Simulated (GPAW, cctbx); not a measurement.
## CaO under hydrostatic strain (PBE): the 111 structure factor

Question: how do the X-ray and electron structure factors of 111 follow the lattice constant, and does the bonding part keep its size?

CaO (Fm-3m, 8 atoms in the cube) is run at 7 fixed lattice constants; settings at the smallest: PBE, 600 eV, 8×8×8 k-points, Fermi–Dirac width 0.02 eV. All densities: GPAW, PBE, all-electron density rebuilt from PAW, static atoms, no spin–orbit coupling; “free” means superposed spherical PBE atoms. F and V are absolute values.

| a (Å) | d (Å) | F free (e) | F crystal (e) | ΔF (e) | V free (V) | V crystal (V) | Δρ at the bond midpoint (e/Å³) |
| --- | --- | --- | --- | --- | --- | --- | --- |
| 4.6368 | 2.6771 | 35.45 | 34.34 | -1.11 | 4.135 | 4.501 | +0.02 |
| 4.7092 | 2.7189 | 35.58 | 34.46 | -1.12 | 4.030 | 4.394 | +0.02 |
| 4.7720 | 2.7551 | 35.69 | 34.55 | -1.14 | 3.942 | 4.305 | +0.02 |
| 4.8300 | 2.7886 | 35.79 | 34.64 | -1.15 | 3.863 | 4.226 | +0.02 |
| 4.8928 | 2.8249 | 35.89 | 34.73 | -1.16 | 3.780 | 4.143 | +0.02 |
| 5.0232 | 2.9001 | 36.11 | 34.91 | -1.20 | 3.617 | 3.981 | +0.02 |

**Problem.** Fit |V(111)| of the crystal against a and predict it at a = 4.9556 Å.

Take x = a − 4.8. Least squares by hand for |V| = A + B·x, n = 6: Σx = 0.06400, Σy = 25.5500, Σx² = 0.094993, Σxy = 0.1457. B = (nΣxy − ΣxΣy)/(nΣx² − (Σx)²) = -1.3445, A = (Σy − BΣx)/n = 4.2727. Residuals: +0.009, -0.001, -0.005, -0.006, -0.005, +0.008 V.

At x = 0.1556 the line gives 4.063 V.

A parabola through the same points has an x² coefficient of +0.4063 (r.m.s. residual 0.000, against 0.006 for the line) and gives 4.063 V.

The withheld run gives 4.063 V: the line misses by 0.000 and the parabola by 0.000 V, on a range of 0.520 V across the series. The line's close hit is chance: its residuals are curved and cross zero near this point. Its full row: a (Å) 4.9556, d (Å) 2.8611, F free (e) 36.00, F crystal (e) 34.82, ΔF (e) -1.18, V free (V) 3.700, V crystal (V) 4.063, Δρ at the bond midpoint (e/Å³) +0.02.

|V| falls by 0.065 V, or 1.5 %, for each per cent of expansion. The bonding part ΔF goes from -1.11 e at the smallest cell to -1.20 e at the largest, so it grows as the cell expands. In V it is worth +8.9 to +10.1 %.

Measured cost of this study's runs, whether or not they are used above (CaO), on shared hosts:

| program | run | level | atoms | k-mesh | cutoff | hardware | runs | wall time |
| --- | --- | --- | --- | --- | --- | --- | --- | --- |
| GPAW | SCF and density | PBE | 2 | 8×8×8 | 600 eV | 4 MPI ranks of Arm Neoverse V2 | 7 | 4.6 to 5.3 s each |
| cctbx | structure factors | – | – | – | – | 1 thread of Arm Neoverse V2 | 7 | 0.24 to 0.3 s each |

Each time is that of one step. Some steps read the files of earlier runs, which need not all be listed here.
